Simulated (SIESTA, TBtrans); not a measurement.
## 21 atomic layers of GaSb(001), Sb-terminated, between Mo(100) leads (relaxed at zero bias, lead layers held): electron transport

Aim: how much does the transmission of 21 atomic layers of GaSb(001), Sb-terminated, between Mo(100) leads (relaxed at zero bias, lead layers held) hang on the level of theory, and what does each level cost? The current runs along the third cell vector; the first and last atoms are layers of the leads.

Calculated with SIESTA 5.4.2 and TBtrans 5.4.2; PBE, numerical atomic orbitals (DZP), PseudoDojo norm-conserving files converted to PSML; other levels are named step by step, in the first sound run; inputs show where later runs differ.

Most raw output is cut from this account.

### 1. The starting structure

The cell holds 47 atoms: 26 Mo, 11 Sb and 10 Ga. Its edges and angles: a = 4.469 Å, b = 4.469 Å, c = 53.644 Å, α = 90.0°, β = 90.0°, γ = 90.0°. Regions: left electrode layer, 8 atoms (8 Mo); scattering region, 31 atoms (10 Mo, 11 Sb and 10 Ga); right electrode layer, 8 atoms (8 Mo). The structure's axis is c.

### 2. Relaxing the channel

Contact distances set the coupling to the leads, so they are relaxed before any transport step; the lead layers are held so that they stay copies of the electrode cell.

Input file RELAX.fdf:

```
SystemLabel RELAX
NumberOfAtoms 47
NumberOfSpecies 3
%block ChemicalSpeciesLabel
  1 42 Mo
  2 51 Sb
  3 31 Ga
%endblock ChemicalSpeciesLabel
LatticeConstant 1.0 Ang
%block LatticeVectors
  4.468915 0.000000 0.000000
  0.000000 4.468915 0.000000
  0.000000 0.000000 53.643510
%endblock LatticeVectors
AtomicCoordinatesFormat Ang
%block AtomicCoordinatesAndAtomicSpecies
  0.000000 0.000000 0.790000 1
  2.234457 2.234457 0.790000 1
  2.234457 0.000000 2.370000 1
  0.000000 2.234457 2.370000 1
  0.000000 0.000000 3.950000 1
  2.234457 2.234457 3.950000 1
  2.234457 0.000000 5.530000 1
  0.000000 2.234457 5.530000 1
  0.000000 0.000000 7.110000 1
  2.234457 2.234457 7.110000 1
  2.234457 0.000000 8.690000 1
  0.000000 2.234457 8.690000 1
  0.000000 0.000000 10.706755 2
  2.234457 0.000000 12.239255 3
  2.234457 2.234457 13.771755 2
  0.000000 2.234457 15.304255 3
  0.000000 0.000000 16.836755 2
  2.234457 0.000000 18.369255 3
  2.234457 2.234457 19.901755 2
  0.000000 2.234457 21.434255 3
  0.000000 0.000000 22.966755 2
  2.234457 0.000000 24.499255 3
  2.234457 2.234457 26.031755 2
  0.000000 2.234457 27.564255 3
  0.000000 0.000000 29.096755 2
  2.234457 0.000000 30.629255 3
  2.234457 2.234457 32.161755 2
  0.000000 2.234457 33.694255 3
  0.000000 0.000000 35.226755 2
  2.234457 0.000000 36.759255 3
  2.234457 2.234457 38.291755 2
  0.000000 2.234457 39.824255 3
  0.000000 0.000000 41.356755 2
  2.234457 0.000000 43.373510 1
  0.000000 2.234457 43.373510 1
  0.000000 0.000000 44.953510 1
  2.234457 2.234457 44.953510 1
  2.234457 0.000000 46.533510 1
  0.000000 2.234457 46.533510 1
  0.000000 0.000000 48.113510 1
  2.234457 2.234457 48.113510 1
  2.234457 0.000000 49.693510 1
  0.000000 2.234457 49.693510 1
  0.000000 0.000000 51.273510 1
  2.234457 2.234457 51.273510 1
  2.234457 0.000000 52.853510 1
  0.000000 2.234457 52.853510 1
%endblock AtomicCoordinatesAndAtomicSpecies
XC.Functional GGA
XC.Authors PBE
PAO.BasisSize DZP
PAO.EnergyShift 0.01 Ry
PAO.SplitNorm 0.15
Mesh.Cutoff 200 Ry
ElectronicTemperature 1200 K
Spin non-polarized
MaxSCFIterations 100
SCF.MustConverge false
SCF.DM.Tolerance 0.001
SCF.H.Tolerance 0.01 eV
SCF.Mixer.Method Pulay
SCF.Mixer.Weight 0.1
SCF.Mixer.History 8
WriteMullikenPop 1
%block kgrid.MonkhorstPack
  3 0 0 0.0
  0 3 0 0.0
  0 0 1 0.0
%endblock kgrid.MonkhorstPack
MD.TypeOfRun Broyden
MD.Steps 14
MD.MaxForceTol 0.1 eV/Ang
MD.MaxDispl 0.15 Ang
Geometry.Must.Converge false
WriteForces true
WriteMDXmol true
%block Geometry.Constraints
  atom [1 -- 8]
  atom [40 -- 47]
%endblock Geometry.Constraints
```

Launch:

```sh
$ OMP_NUM_THREADS=1 mpirun -n 4 siesta RELAX.fdf > relax.out
```

Wall time 28 min (4 MPI ranks of Intel Xeon Platinum 8259CL at 2.50GHz (Skylake/Cascade Lake), shared host); peak memory 1.5 GiB.

The steps of the relaxation:

```
step  energy less that of the first step (eV)
   1                                   0.0000
   2                                  -0.1717
   3                                  -0.5832
   4                                  -0.6221
   5                                  -0.6673
   6                                  -0.6733
   7                                  -0.7267
   8                                  -0.7335
```

The atoms that moved most (Å):

```
atom     dx     dy      dz  length
Sb33  0.000  0.000   0.336   0.336
Sb13  0.000  0.000  -0.333   0.333
Mo34  0.000  0.000   0.107   0.107
Mo12  0.000  0.000  -0.096   0.096
Mo35  0.000  0.000   0.088   0.088
Mo11  0.000  0.000  -0.077   0.077
Mo39  0.000  0.000   0.037   0.037
Ga32  0.000  0.000   0.035   0.035
```

This step gave:

- free energy: -97711.9312 eV
- Fermi energy: -3.586 eV
- orbitals: 872
- largest force component on a free atom: 0.08912 eV/Å
- geometry steps: 9

The path lists 8 of the run's 9 geometries; the energy of the last one is missing from the table. From the first geometry to the last the energy changes by -0.742 eV.

### 3. Bulk run of the lead

This step: PBE, numerical atomic orbitals (DZP), PseudoDojo norm-conserving files converted to PSML; periodic bulk run (SIESTA 5.4.2).

System of this step: principal layer of the lead. The cell holds 8 atoms: 8 Mo. Cell: a = 4.469 Å, b = 4.469 Å, c = 6.320 Å, α = 90.0°, β = 90.0°, γ = 90.0°. The structure's axis is c.

First the electrode alone: a periodic run of one principal layer, saved for the self-energies. Its Fermi level is the reference for all that follows.

Input file ELEC.fdf:

```
SystemLabel ELEC
NumberOfAtoms 8
NumberOfSpecies 3
%block ChemicalSpeciesLabel
  1 42 Mo
  2 51 Sb
  3 31 Ga
%endblock ChemicalSpeciesLabel
LatticeConstant 1.0 Ang
%block LatticeVectors
  4.468915 0.000000 0.000000
  0.000000 4.468915 0.000000
  0.000000 0.000000 6.320000
%endblock LatticeVectors
AtomicCoordinatesFormat Ang
%block AtomicCoordinatesAndAtomicSpecies
  0.000000 0.000000 0.790000 1
  2.234457 2.234457 0.790000 1
  2.234457 0.000000 2.370000 1
  0.000000 2.234457 2.370000 1
  0.000000 0.000000 3.950000 1
  2.234457 2.234457 3.950000 1
  2.234457 0.000000 5.530000 1
  0.000000 2.234457 5.530000 1
%endblock AtomicCoordinatesAndAtomicSpecies
XC.Functional GGA
XC.Authors PBE
PAO.BasisSize DZP
PAO.EnergyShift 0.01 Ry
PAO.SplitNorm 0.15
Mesh.Cutoff 300 Ry
ElectronicTemperature 300 K
Spin non-polarized
MaxSCFIterations 200
SCF.MustConverge true
SCF.DM.Tolerance 0.0001
SCF.H.Tolerance 0.001 eV
SCF.Mixer.Method Pulay
SCF.Mixer.Weight 0.05
SCF.Mixer.History 10
WriteMullikenPop 1
%block kgrid.MonkhorstPack
  6 0 0 0.0
  0 6 0 0.0
  0 0 16 0.0
%endblock kgrid.MonkhorstPack
Diag.ParallelOverK true
TS.HS.Save true
TS.DE.Save true
```

Launch:

```sh
$ OMP_NUM_THREADS=1 mpirun -n 4 siesta ELEC.fdf > periodic.lead.out
```

Wall time 66 s (4 MPI ranks); peak memory 0.96 GiB.

This step gave:

```yaml
free_energy: -15292.5595 eV
fermi_energy: -3.389 eV
orbitals: 152
largest_coupling_past_the_next_principal_layer: 4.31e-7 eV
```

SIESTA lists orbital radii in bohr. The longest on the lead's atoms, 7.78 bohr, is 4.12 Å, so two such orbitals overlap up to 8.23 Å; the nearest atoms of layers two apart are 8.21 Å apart. The projectors of the pseudopotentials let the Hamiltonian reach a little farther than the overlap.

A principal layer may touch only the next one. The stored Hamiltonian's elements past the next layer are 4.3e-7 eV at most, small enough to leave out.

### 4. The junction at zero bias, case PBE, DZP, periodic

This step: PBE, numerical atomic orbitals (DZP), PseudoDojo norm-conserving files converted to PSML; periodic run of the junction (SIESTA 5.4.2).

System of this step: 21 atomic layers of GaSb(001), Sb-terminated, between Mo(100) leads as built, then relaxed. The cell holds 47 atoms: 26 Mo, 11 Sb and 10 Ga. Cell: a = 4.469 Å, b = 4.469 Å, c = 53.644 Å, α = 90.0°, β = 90.0°, γ = 90.0°. Regions: left electrode layer, 8 atoms (8 Mo); scattering region, 31 atoms (10 Mo, 11 Sb and 10 Ga); right electrode layer, 8 atoms (8 Mo). The structure's axis is c.

The junction runs as a periodic cell, and its Hamiltonian is saved for the transmission.

Input file DEV.fdf:

```
SystemLabel DEV
NumberOfAtoms 47
NumberOfSpecies 3
%block ChemicalSpeciesLabel
  1 42 Mo
  2 51 Sb
  3 31 Ga
%endblock ChemicalSpeciesLabel
LatticeConstant 1.0 Ang
%block LatticeVectors
  4.468915 0.000000 0.000000
  0.000000 4.468915 0.000000
  0.000000 0.000000 53.643510
%endblock LatticeVectors
AtomicCoordinatesFormat Ang
%block AtomicCoordinatesAndAtomicSpecies
  0.000000 0.000000 0.790000 1
  2.234457 2.234457 0.790000 1
  2.234457 0.000000 2.370000 1
  0.000000 2.234457 2.370000 1
  0.000000 0.000000 3.950000 1
  2.234457 2.234457 3.950000 1
  2.234457 0.000000 5.530000 1
  0.000000 2.234457 5.530000 1
  -0.000001 -0.000001 7.107463 1
  2.234457 2.234457 7.144005 1
  2.234457 -0.000000 8.612969 1
  -0.000001 2.234457 8.593998 1
  -0.000000 -0.000000 10.373766 2
  2.234457 -0.000000 12.204627 3
  2.234457 2.234457 13.752502 2
  -0.000000 2.234457 15.327149 3
  0.000001 -0.000000 16.852857 2
  2.234458 0.000001 18.381595 3
  2.234458 2.234458 19.905001 2
  -0.000000 2.234457 21.437406 3
  -0.000000 -0.000000 22.968827 2
  2.234457 -0.000000 24.500195 3
  2.234457 2.234457 26.031897 2
  -0.000000 2.234457 27.563317 3
  -0.000001 -0.000000 29.094820 2
  2.234457 -0.000000 30.626104 3
  2.234457 2.234457 32.158573 2
  -0.000000 2.234457 33.682122 3
  -0.000000 -0.000000 35.210696 2
  2.234457 -0.000000 36.736546 3
  2.234457 2.234457 38.311262 2
  -0.000000 2.234457 39.859089 3
  -0.000000 -0.000000 41.692932 2
  2.234457 -0.000001 43.480233 1
  -0.000001 2.234457 43.461350 1
  -0.000001 -0.000001 44.963143 1
  2.234457 2.234457 44.923551 1
  2.234457 -0.000001 46.563317 1
  -0.000001 2.234457 46.570579 1
  0.000000 0.000000 48.113510 1
  2.234457 2.234457 48.113510 1
  2.234457 0.000000 49.693510 1
  0.000000 2.234457 49.693510 1
  0.000000 0.000000 51.273510 1
  2.234457 2.234457 51.273510 1
  2.234457 0.000000 52.853510 1
  0.000000 2.234457 52.853510 1
%endblock AtomicCoordinatesAndAtomicSpecies
XC.Functional GGA
XC.Authors PBE
PAO.BasisSize DZP
PAO.EnergyShift 0.01 Ry
PAO.SplitNorm 0.15
Mesh.Cutoff 300 Ry
ElectronicTemperature 300 K
Spin non-polarized
MaxSCFIterations 200
SCF.MustConverge true
SCF.DM.Tolerance 0.0001
SCF.H.Tolerance 0.001 eV
SCF.Mixer.Method Pulay
SCF.Mixer.Weight 0.05
SCF.Mixer.History 10
WriteMullikenPop 1
%block kgrid.MonkhorstPack
  6 0 0 0.0
  0 6 0 0.0
  0 0 2 0.0
%endblock kgrid.MonkhorstPack
%block TS.Elecs
  Left
  Right
%endblock TS.Elecs
%block TS.Elec.Left
  HS ELEC.TSHS
  DM-init bulk
  chemical-potential Left
  semi-inf-direction -A3
  electrode-position 1
  bulk true
  Eta 0.0001 eV
  Out-of-core true
  tbt.Out-of-core false
%endblock TS.Elec.Left
%block TS.Elec.Right
  HS ELEC.TSHS
  DM-init bulk
  chemical-potential Right
  semi-inf-direction +A3
  electrode-position end -1
  bulk true
  Eta 0.0001 eV
  Out-of-core true
  tbt.Out-of-core false
%endblock TS.Elec.Right
%block TS.ChemPots
  Left
  Right
%endblock TS.ChemPots
%block TS.ChemPot.Left
  mu V/2
  contour.eq
    begin
      C-Left
      T-Left
    end
%endblock TS.ChemPot.Left
%block TS.Contour.C-Left
  part circle
  from -80.0 eV + V/2 to -10 kT + V/2
  points 40
  method g-legendre
%endblock TS.Contour.C-Left
%block TS.Contour.T-Left
  part tail
  from prev to inf
  points 10
  method g-fermi
%endblock TS.Contour.T-Left
%block TS.ChemPot.Right
  mu -V/2
  contour.eq
    begin
      C-Right
      T-Right
    end
%endblock TS.ChemPot.Right
%block TS.Contour.C-Right
  part circle
  from -80.0 eV - V/2 to -10 kT - V/2
  points 40
  method g-legendre
%endblock TS.Contour.C-Right
%block TS.Contour.T-Right
  part tail
  from prev to inf
  points 10
  method g-fermi
%endblock TS.Contour.T-Right
TS.Elecs.Neglect.Principal true
TS.Contours.Eq.Pole 2.5 eV
%block TS.Contours.nEq
  neq
%endblock TS.Contours.nEq
%block TS.Contour.nEq.neq
  part line
  from -|V|/2 - 5 kT to |V|/2 + 5 kT
  delta 0.02 eV
  method mid-rule
%endblock TS.Contour.nEq.neq
Diag.ParallelOverK true
SaveElectrostaticPotential true
DM.UseSaveDM true
SolutionMethod diagon
TS.HS.Save true
```

Launch:

```sh
$ OMP_NUM_THREADS=1 mpirun -n 4 siesta DEV.fdf > periodic.scf0.out
```

It took 32 min on 4 MPI ranks; peak memory 2.2 GiB.

Numbers from this step:

```yaml
free_energy: -97713.1944 eV
fermi_energy: -3.576 eV
orbitals: 872
lead_step: 0.07576 eV
```

This run is periodic; the leads' self-energies come in only at the next step. Counted from each run's Fermi level, the end layer's on-site energies lie 0.076 eV from those of the bulk electrode, a step that scatters a little. The largest force on an atom between the electrode layers is 0.45 eV/Å.

### 5. Transmission at zero bias, case PBE, DZP, periodic

This step: PBE, numerical atomic orbitals (DZP), PseudoDojo norm-conserving files converted to PSML; Hamiltonian of the periodic cell between leads' self-energies (TBtrans 5.4.2).

T(E) comes from the Green function of the saved Hamiltonian with both leads attached, energy by energy.

Input file TBT.fdf:

```
TS.Voltage 0 eV
TBT.HS DEV.TSHS
%block TBT.k
  6 0 0 0.0
  0 6 0 0.0
  0 0 1 0.0
%endblock TBT.k
%block TBT.Contour.line
  from -1.02 eV to 1.02 eV
  delta 0.04 eV
  method mid-rule
%endblock TBT.Contour.line
TBT.T.Bulk true
TBT.DOS.Gf true
TBT.T.Eig 3
TBT.Elecs.Eta 0.0001 eV
%include DEV.fdf
```

Launch:

```sh
$ OMP_NUM_THREADS=1 mpirun -n 4 tbtrans TBT.fdf > periodic.tbt0.out
```

Wall time 2.9 min (4 MPI ranks); peak memory 0.31 GiB.

Numbers from this step:

* transmission at the Fermi level: 0.005226
* open channels of the lead: 3.277
* conductance: 0.007363 G₀
* conductance per area: 2.86e12 S/m²
* thermopower: 94.53 μV/K

One spin. The transmission by energy, zero at the Fermi level:

```
energy (eV)  transmission
     -1.000         0.229
     -0.920        0.0351
     -0.800        0.0462
     -0.760         0.158
     -0.720         0.107
     -0.600         0.131
     -0.520        0.0297
     -0.440        0.0592
     -0.320        0.0202
     -0.240        0.0126
     -0.160        0.0207
     -0.040       0.00945
      0.000       0.00523
      0.040       0.00385
      0.160       0.00283
      0.240       0.00306
      0.320        0.0423
      0.440         0.109
      0.520         0.164
      0.600         0.157
      0.680         0.185
      0.720         0.161
      0.800         0.118
      0.880         0.247
      0.920         0.184
      1.000         0.136
```

At the mean Fermi level; k in fractions of b1, b2. Transmission by k:

```
     k1      k2   weight         t
-0.3333       0  0.05556   0.01931
-0.1667       0  0.05556    0.0238
      0       0  0.02778   2.93e-4
    0.5       0  0.02778   2.85e-8
-0.3333  0.1667  0.05556   2.35e-7
-0.1667  0.1667  0.05556   6.01e-4
      0  0.1667  0.05556     0.024
 0.1667  0.1667  0.05556   6.01e-4
 0.3333  0.1667  0.05556   2.35e-7
    0.5  0.1667  0.05556  1.96e-13
-0.3333  0.3333  0.05556   3.85e-5
-0.1667  0.3333  0.05556   2.16e-7
      0  0.3333  0.05556   0.02553
 0.1667  0.3333  0.05556   2.16e-7
 0.3333  0.3333  0.05556   3.85e-5
    0.5  0.3333  0.05556   9.06e-7
-0.3333     0.5  0.05556   9.82e-7
-0.1667     0.5  0.05556  2.63e-14
      0     0.5  0.02778   3.16e-8
    0.5     0.5  0.02778   6.48e-6
```

Mulliken DOS an atom, one spin over height of the atomic layer and energy from the Fermi level.

Values in states/eV, 12 rows by 16 columns, each cell a mean:
```
0.76 0.37 0.30 0.18 0.13 0.09 0.08 0.08 0.07 0.08 0.12 0.17 0.28 0.31 0.65 1.43
0.59 0.32 0.18 0.11 0.09 0.08 0.08 0.08 0.09 0.09 0.09 0.10 0.15 0.23 0.51 1.04
0.50 0.25 0.14 0.08 0.06 0.06 0.06 0.05 0.07 0.06 0.06 0.08 0.12 0.18 0.44 0.88
0.39 0.17 0.10 0.07 0.05 0.05 0.05 0.06 0.05 0.05 0.05 0.06 0.09 0.10 0.35 0.68
0.48 0.28 0.10 0.05 0.03 0.02 0.01 0.01 0.01 0.02 0.02 0.04 0.07 0.13 0.42 0.57
0.43 0.27 0.10 0.03 0.02 0.01 0.01 0.01 0.01 0.01 0.02 0.04 0.08 0.18 0.50 0.68
0.35 0.23 0.11 0.06 0.04 0.02 0.01 0.01 0.01 0.02 0.03 0.06 0.10 0.14 0.41 0.62
0.32 0.20 0.08 0.04 0.02 0.02 0.02 0.02 0.02 0.02 0.02 0.04 0.08 0.15 0.44 0.55
0.93 0.76 0.21 0.10 0.07 0.06 0.08 0.08 0.06 0.06 0.05 0.04 0.06 0.10 0.42 0.85
0.52 0.29 0.09 0.07 0.07 0.08 0.08 0.08 0.07 0.08 0.08 0.08 0.09 0.15 1.22 3.89
0.68 0.31 0.16 0.19 0.23 0.27 0.20 0.15 0.16 0.20 0.25 0.26 0.17 0.13 0.65 1.47
0.57 0.20 0.08 0.07 0.07 0.07 0.07 0.08 0.06 0.06 0.07 0.08 0.08 0.11 1.08 4.78
```
Columns: height of the atomic layer (Å) from 7.13 to 46.6 (not evenly spaced); rows upwards: energy from the Fermi level (eV) from -1 to 1.

One spin. Open channels of the lead against energy, zero at the Fermi level:

```
energy (eV)  open channels of the lead
     -1.000                       4.16
     -0.920                       3.28
     -0.800                       3.28
     -0.720                       3.05
     -0.600                       3.16
     -0.520                       2.94
     -0.440                       2.94
     -0.320                       3.39
     -0.240                       3.17
     -0.160                       3.17
     -0.040                       3.28
      0.000                       3.28
      0.040                       3.28
      0.160                       3.94
      0.240                       4.39
      0.320                       4.61
      0.440                       5.05
      0.520                       5.50
      0.600                       5.05
      0.720                       5.05
      0.800                       5.05
      0.920                       5.61
      1.000                       5.27
```

One spin; device region. The density of states, device by energy, zero at the Fermi level; read off at these points:

energy (eV), density of states, device (states/eV) and a bar from the least value:
```
   -1.000       29.6 ####################
   -0.960       21.6 ##############
   -0.880       28.8 ###################
   -0.840       10.0 ####
   -0.800        9.5 ####
   -0.720       23.0 ###############
   -0.680       13.4 #######
   -0.640       25.5 #################
   -0.600       42.0 ##############################
   -0.560        8.8 ###
   -0.520        6.4 #
   -0.440        7.4 ##
   -0.400        7.5 ##
   -0.360       22.5 ##############
   -0.280        4.7 
   -0.240        4.6 
   -0.200        6.0 #
   -0.120        5.8 #
   -0.080        5.9 #
   -0.040        5.6 #
    0.000        7.7 ##
    0.040        7.4 ##
    0.080        6.4 #
    0.120        6.3 #
    0.200        8.4 ###
    0.240        5.0 
    0.280        6.5 ##
    0.360        5.5 #
    0.400        6.2 #
    0.440        6.4 #
    0.520        7.3 ##
    0.560        7.3 ##
    0.640        7.8 ###
    0.680       12.6 ######
    0.720        9.2 ####
    0.800        9.8 ####
    0.840       10.4 #####
    0.880       13.3 #######
    0.960       12.8 #######
    1.000       13.5 #######
```

The eigenchannel transmission by energy, zero at the Fermi level:

```
energy (eV)  channel 1  channel 2  channel 3
     -1.000      0.195     0.0345     8.9e-6
     -0.960     0.0595     0.0249     9.8e-6
     -0.880     0.0243    0.00716     1.3e-5
     -0.840     0.0291    0.00540     1.7e-5
     -0.800     0.0410    0.00521     2.4e-5
     -0.720     0.0824     0.0244     8.1e-5
     -0.680     0.0747     0.0257     9.7e-5
     -0.640     0.0864     0.0164     3.7e-5
     -0.560     0.0239    0.00811     4.1e-4
     -0.520     0.0219    0.00746     3.4e-4
     -0.440     0.0534    0.00557     2.3e-4
     -0.400    0.00716    0.00599     2.0e-4
     -0.360     0.0171     0.0116     1.8e-4
     -0.280     0.0105     8.7e-4     1.1e-4
     -0.240     0.0122     4.1e-4     5.5e-5
     -0.200     0.0149     3.5e-4     3.1e-5
     -0.120     0.0302     6.2e-4     1.4e-5
     -0.080     0.0233     8.9e-4     5.5e-6
     -0.040    0.00881     6.4e-4     1.4e-6
      0.000    0.00492     3.1e-4     5.0e-7
      0.040    0.00369     1.6e-4     2.3e-7
      0.080    0.00318     9.9e-5     1.3e-7
      0.120    0.00293     6.8e-5     1.5e-6
      0.200    0.00446     4.1e-5     6.3e-8
      0.240    0.00304     2.5e-5     5.9e-8
      0.280     0.0493     9.7e-4     5.9e-8
      0.360     0.0522    0.00492     6.5e-8
      0.400     0.0775    0.00963     7.3e-8
      0.440     0.0880     0.0206     8.1e-8
      0.520      0.117     0.0466     1.0e-7
      0.560      0.141     0.0266     2.4e-7
      0.640      0.143    0.00876     2.5e-7
      0.680      0.176    0.00855     2.8e-7
      0.720      0.151    0.00983     3.4e-7
      0.800      0.101     0.0172     5.7e-7
      0.840      0.163     0.0288     8.0e-7
      0.880      0.212     0.0350     1.2e-6
      0.960      0.145     0.0230     2.9e-6
      1.000      0.125     0.0104     4.6e-6
```

The conductance is 0.00736 G0. That is a thermal mean; T at the Fermi level itself gives 0.00523 G0. The largest eigenchannels at the Fermi level pass 0.0049 and 3.1e-4 (means over the transverse mesh). The thermopower is positive, since T(E) falls through the Fermi level. By hand: With G0 = 2e²/h = 77.48 µS, G = 0.00736 × 77.48 µS = 0.571 µS, a resistance of 1.75 MΩ a cell. Mott's formula S = −(π²k²T/3e) d ln T/dE has the factor 7.33 µV/K × eV at 300 K; T(−0.05 eV) = 0.01313 and T(+0.05 eV) = 0.003707 give a slope of -12.6 per eV and S ≈ 92.7 µV/K, against 94.5 from the full integral. Per area that is a resistance of 0.350 Ω µm². The largest transmission lies at k = (0.00, 0.33), 0.026.

[end of part 1 of 2]

[Logs are printed without paths, hosts, clocks, repeated set-up lines and the standing remarks that a program may print on its own settings, such as how far it seeks lower states.]

[Hosts, paths, dates, database ids (printed as entryN), source tags and the programs' standing remarks are cut or masked in the printed files.]
